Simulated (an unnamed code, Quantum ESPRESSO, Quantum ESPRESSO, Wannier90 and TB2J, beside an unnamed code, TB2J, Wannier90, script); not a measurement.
# free-standing triangular Ru monolayer, spacing 3.288 A: exchange couplings from Wannier functions

How far can couplings from a Wannier model of free-standing triangular Ru monolayer, spacing 3.288 A be trusted?

Method: PBE, plane waves, collinear spins, in Quantum ESPRESSO, Wannier90 and TB2J, beside the unnamed code.

This account leaves out most program logs.

In doubt: couplings from runs with rigid moments are approximate, which would bear on exchange couplings and what follows from them.

## (1) The structure

The cell holds 1 atom: 1 Ru. Its edges and angles: a = 3.288 Å, b = 3.288 Å, c = 14.000 Å, α = 90.0°, β = 90.0°, γ = 120.0°. model lattice. Vacuum lies along c.

 

## (2) Collinear state

Isotropic couplings come from the two spin channels of a collinear state, so this run has no spin–orbit coupling. It also sets the energy scale for the windows.

Starting order: parallel moments.

Contents of scf.in:

```
&control
  calculation = 'scf', prefix = 'w', outdir = './tmp', pseudo_dir = './pseudo'
/
&system
  ibrav = 0, nat = 1, ntyp = 1
  ecutwfc = 71
  occupations = 'smearing', smearing = 'fd', degauss = 0.003675
  nbnd = 16
  nspin = 2
  starting_magnetization(1) = 0.141
/
&electrons
  conv_thr = 1e-09, mixing_beta = 0.2, mixing_mode = 'local-TF', electron_maxstep = 100
/
CELL_PARAMETERS angstrom
 3.28800000 0.00000000 0.00000000
 -1.64400000 2.84749200 0.00000000
 0.00000000 0.00000000 14.00000000
ATOMIC_SPECIES
 Ru 1.0 Ru.upf
ATOMIC_POSITIONS crystal
 Ru 0.00000000 0.00000000 0.50000000
K_POINTS automatic
 7 7 1 0 0 0
```

The run is started by

```sh
> OMP_NUM_THREADS=1 mpirun -n 2 pw.x -nk 2 -in scf.in > scf.out
```

This step gave:

```
Fermi energy           : -1.482 eV
magnetization          : 2.77 μB
absolute magnetization : 2.82 μB
```

Spin moment in the sphere by atom:

```tsv
atom	spin moment in the sphere (μB)
Ru1	2.65
```

The run ends ferromagnetic, in the typed pattern.

## (3) States on the Wannier mesh

This interface needs every point of a uniform mesh, without symmetry, and many empty states for the outer window.

Contents of nscf.in:

```
&control
  calculation = 'nscf', prefix = 'w', outdir = './tmp', pseudo_dir = './pseudo', verbosity = 'low'
/
&system
  ibrav = 0, nat = 1, ntyp = 1
  ecutwfc = 71
  occupations = 'smearing', smearing = 'fd', degauss = 0.003675
  nbnd = 45
  nspin = 2
  starting_magnetization(1) = 0.141
  nosym = .true., noinv = .true.
/
&electrons
  conv_thr = 1e-09, mixing_beta = 0.2, mixing_mode = 'local-TF', electron_maxstep = 100, diago_full_acc = .true.
/
CELL_PARAMETERS angstrom
 3.28800000 0.00000000 0.00000000
 -1.64400000 2.84749200 0.00000000
 0.00000000 0.00000000 14.00000000
ATOMIC_SPECIES
 Ru 1.0 Ru.upf
ATOMIC_POSITIONS crystal
 Ru 0.00000000 0.00000000 0.50000000
K_POINTS crystal
25
 0.0000000000 0.0000000000 0.0000000000 0.04000000
 0.0000000000 0.2000000000 0.0000000000 0.04000000
 0.0000000000 0.4000000000 0.0000000000 0.04000000
 ... (the rest of the uniform mesh)
```

The run is started by

```sh
> OMP_NUM_THREADS=1 mpirun -n 2 pw.x -nk 2 -in nscf.in > nscf.out
```

## (4) The interface to Wannier90, spin up

Overlaps and projections are written for Wannier90; the same call with spin_component = 'down' serves the other channel.

Contents of pw2wan.in:

```
&inputpp
  outdir = './tmp', prefix = 'w', seedname = 'w_up'
  write_mmn = .true., write_amn = .true., spin_component = 'up'
/
```

The run is started by

```sh
> OMP_NUM_THREADS=1 mpirun -n 2 pw2wannier90.x -in pw2wan.in > pw2wannier90_up.out
```

## (5) Wannier90, spin up

The subspace is chosen for smoothness across the zone with the frozen states kept; with no localisation steps the functions are the projections of the trial orbitals on that subspace.

Contents of w_up.win:

```
num_wann = 9
num_bands = 41
exclude_bands = 1-4
dis_win_max = 22.58
dis_froz_max = 1.52
dis_num_iter = 100
dis_conv_tol = 1e-7
dis_mix_ratio = 0.8
num_iter = 0
conv_tol = 1e-6
conv_window = 4
num_print_cycles = 50
guiding_centres = true
write_hr = true
write_xyz = true
begin projections
f=0.000000,0.000000,0.500000:s;p;d
end projections
begin unit_cell_cart
ang
 3.28800000 0.00000000 0.00000000
 -1.64400000 2.84749200 0.00000000
 0.00000000 0.00000000 14.00000000
end unit_cell_cart
begin atoms_frac
Ru 0.00000000 0.00000000 0.50000000
end atoms_frac
mp_grid = 5 5 1
begin kpoints
 0.0000000000 0.0000000000 0.0000000000
 0.0000000000 0.2000000000 0.0000000000
 0.0000000000 0.4000000000 0.0000000000
 ... (the rest of the uniform mesh)
end kpoints
```

The run is started by

```sh
> OMP_NUM_THREADS=1 mpirun -n 2 wannier90.x w_up > wannier90_up.out
```

This step gave:

```
gauge-invariant spread : 9.898 Å²
diagonal spread        : 0 Å²
off-diagonal spread    : 6.056 Å²
total spread           : 15.95 Å²
```

Interpolated by postw90 (geninterp) along a path through the zone, the model misses the run's bands near the Fermi energy by 22 meV r.m.s. (161 meV at most).

## (6) Wannier90, spin down

w_dn.win is the same file as w_up.win; the overlaps are those of the other spin channel.

The run is started by

```sh
> OMP_NUM_THREADS=1 mpirun -n 2 wannier90.x w_dn > wannier90_dn.out
```

Numbers from this step:

```yaml
gauge_invariant_spread: 9.631 Å²
diagonal_spread: 0 Å²
off_diagonal_spread: 6.492 Å²
total_spread: 16.12 Å²
```

Interpolated by postw90 (geninterp) along a path through the zone, the model misses the run's bands near the Fermi energy by 13 meV r.m.s. (67 meV at most).

## (7) Couplings by TB2J, mesh 5×5×1

TB2J builds Green's functions from the two spin models and rotates the on-site exchange splitting of each magnetic atom.

The run is started by

```sh
> OMP_NUM_THREADS=1 wann2J.py --posfile POSCAR --efermi -1.4823 --kmesh 5 5 1 --elements Ru --prefix_up w_up --prefix_down w_dn --emin -4.7 --nz 60 --rcut 8 --np 1 --output_path TB2J_results > tb2j.out
```

exchange.out, its first lines:

```text
==========================================================================================
Information:
Exchange parameters generated by TB2J 0.9.22
 Input from collinear Wannier90 data.
 Tight binding data from ./.
 Prefix of wannier function files:w_up and w_dn.
Warning: Please check if the noise level of Wannier function Hamiltonian to make sure it is much smaller than the exchange values.

Wannier90 WS interpolation: global ndegen Wigner-Seitz weights (scheme 1).

==========================================================================================
Cell (Angstrom):
3.28800000  0.00000000  0.00000000
-1.64400000  2.84749200  0.00000000
0.00000000  0.00000000  14.00000000

==========================================================================================
Atoms:
(Note: charge and magmoms only count the wannier functions.)
Atom number        x             y             z       w_charge  w_magmom
Ru1             0.00000000    0.00000000    7.00000000    7.6537    2.9057
Total                                                     7.6537    2.9057

==========================================================================================
Orbitals used in decomposition:
The name of the orbitals for the decomposition:
Ru1 : ['orb_1', 'orb_2', 'orb_3', 'orb_4', 'orb_5', 'orb_6', 'orb_7', 'orb_8', 'orb_9']

==========================================================================================
Exchange:
    i      j          R        J_iso(meV)          vector          distance(A)
----------------------------------------------------------------------------------------
   Ru1   Ru1   ( -1,   0,   0) 13.8326   (-3.288,  0.000,  0.000)  3.288
J_iso: 13.8326
Combined J tensor (meV) [J = Jiso*I + DMI_antisymmetric + Jani_symmetric]:
[[13.833  0.     0.   ]
 [ 0.    13.833  0.   ]
 [ 0.     0.    13.833]]
----------------------------------------------------------------------------------------
   Ru1   Ru1   (  1,   0,   0) 13.8326   ( 3.288,  0.000,  0.000)  3.288
J_iso: 13.8326
Combined J tensor (meV) [J = Jiso*I + DMI_antisymmetric + Jani_symmetric]:
[[13.833  0.     0.   ]
 [ 0.    13.833  0.   ]
 [ 0.     0.    13.833]]
----------------------------------------------------------------------------------------
   Ru1   Ru1   ( -1,  -1,   0) 13.6803   (-1.644, -2.847,  0.000)  3.288
J_iso: 13.6803
Combined J tensor (meV) [J = Jiso*I + DMI_antisymmetric + Jani_symmetric]:
[[13.68  0.    0.  ]
 [ 0.   13.68  0.  ]
 [ 0.    0.   13.68]]
----------------------------------------------------------------------------------------
   Ru1   Ru1   (  0,  -1,   0) 13.6803   ( 1.644, -2.847,  0.000)  3.288
J_iso: 13.6803
Combined J tensor (meV) [J = Jiso*I + DMI_antisymmetric + Jani_symmetric]:
[[13.68  0.    0.  ]
 [ 0.   13.68  0.  ]
 [ 0.    0.   13.68]]
----------------------------------------------------------------------------------------
```

## (8) Couplings by TB2J, mesh 9×9×1

A finer mesh tests the convergence of the sums.

The run is started by

```sh
> OMP_NUM_THREADS=1 wann2J.py --posfile POSCAR --efermi -1.4823 --kmesh 9 9 1 --elements Ru --prefix_up w_up --prefix_down w_dn --emin -4.7 --nz 60 --rcut 8 --np 1 --output_path TB2J_results > tb2j.out
```

From the coarser to the finer mesh the mean of the nearest shell goes from 13.7 to 16.9 meV, so these sums are not converged.

## (9) The force theorem without a model

The same theorem can be summed over the plane-wave states with the whole exchange field, which needs no model and serves as the reference.

Contents of input.yaml:

```yaml
crystal:
  lattice:
    - [3.288, 0.0, 0.0]
    - [-1.644, 2.847492, 0.0]
    - [0.0, 0.0, 14.0]
  atoms:
    - { symbol: Ru, position: [0.0, 0.0, 0.5], spin: 1.5 }
magnetization:
  spin_polarized: true
kpoints:
  mp_grid: { grid: [7, 7, 1] }
scf:
  occupations: { method: fermi_dirac, width: 0.1 }
  max_iter: 120
hamiltonian:
  xc: pbe
output:
  eigenstates:
    nscf_kmesh: { grid: [9, 9, 1] }
    top_band: c24
    exchange_couplings: { magnetic: [{ species: Ru }], moments: rigid }
```

The run is started by

```sh
> dft run input.yaml --threads 2 --pin off --max-ram 5120MiB --backend cpu --events-out ev --progress --plain --runs-dir out
```

Run time: 3.5 s. Hardware: 2 threads; peak memory 0.38 GiB; 6.6 s of CPU time.

Both sets by shell (meV; means, or a range where the pairs of a shell differ clearly):

```tsv
pair	distance (Å)	pairs	TB2J	without a model
Ru-Ru	3.288	6	16.9	18.2
Ru-Ru	5.695	6	-3.67	-2.62
```

## (10) Outcome

```json
{
  "J of Ru-Ru at 3.288 Å, TB2J (E = −Σ J e·e, ordered pairs)": "16.9 meV",
  "J of Ru-Ru at 3.288 Å, without a model": "18.2 meV",
  "r.m.s. difference over the listed pairs": "8.9 % of the reference"
}
```

**Reading.** For the strongest shell of the reference, Ru-Ru at 3.288 Å, TB2J gives 16.9 meV and the sum without a model 18.2 meV; over all listed pairs the two differ by 8.9 % of the reference (r.m.s.). The two sets lie close, but the TB2J sum isn't converged in the mesh. TB2J takes the on-site part of the exchange splitting and leaves out spin-dependent hoppings, so its couplings hang on the Wannier functions. The reference is free of that choice, but its convergence in the mesh wasn't tested. Potentials (norm-conserving and PAW), meshes and smearings (0.05 and 0.1 eV) differ too, and the largest site moments are 2.65 and 2.62 μB. Both rotate rigid moments at a frozen potential, which can miss size and sign. The typed state was kept; it was not shown to be the lowest, and a real sample may order otherwise.

[Logs and program files are shortened in this print: banners, set-up blocks, solver, clock and traceback lines can be left out without a mark of their own.]

[Logs are printed without paths, hosts, clocks, repeated set-up lines and the standing remarks that a program may print on its own settings, such as how far it seeks lower states.]

[Hosts, paths, dates, database ids (printed as entryN), source tags and the programs' standing remarks are cut or masked in the printed files.]

[Where a cell is said to come from a database of computed structures, the database is the Materials Project.]

[Lattice constants of own cells that a recipe calls measured were typed without a cited source.]

[This study's Quantum ESPRESSO runs used version 7.5.]
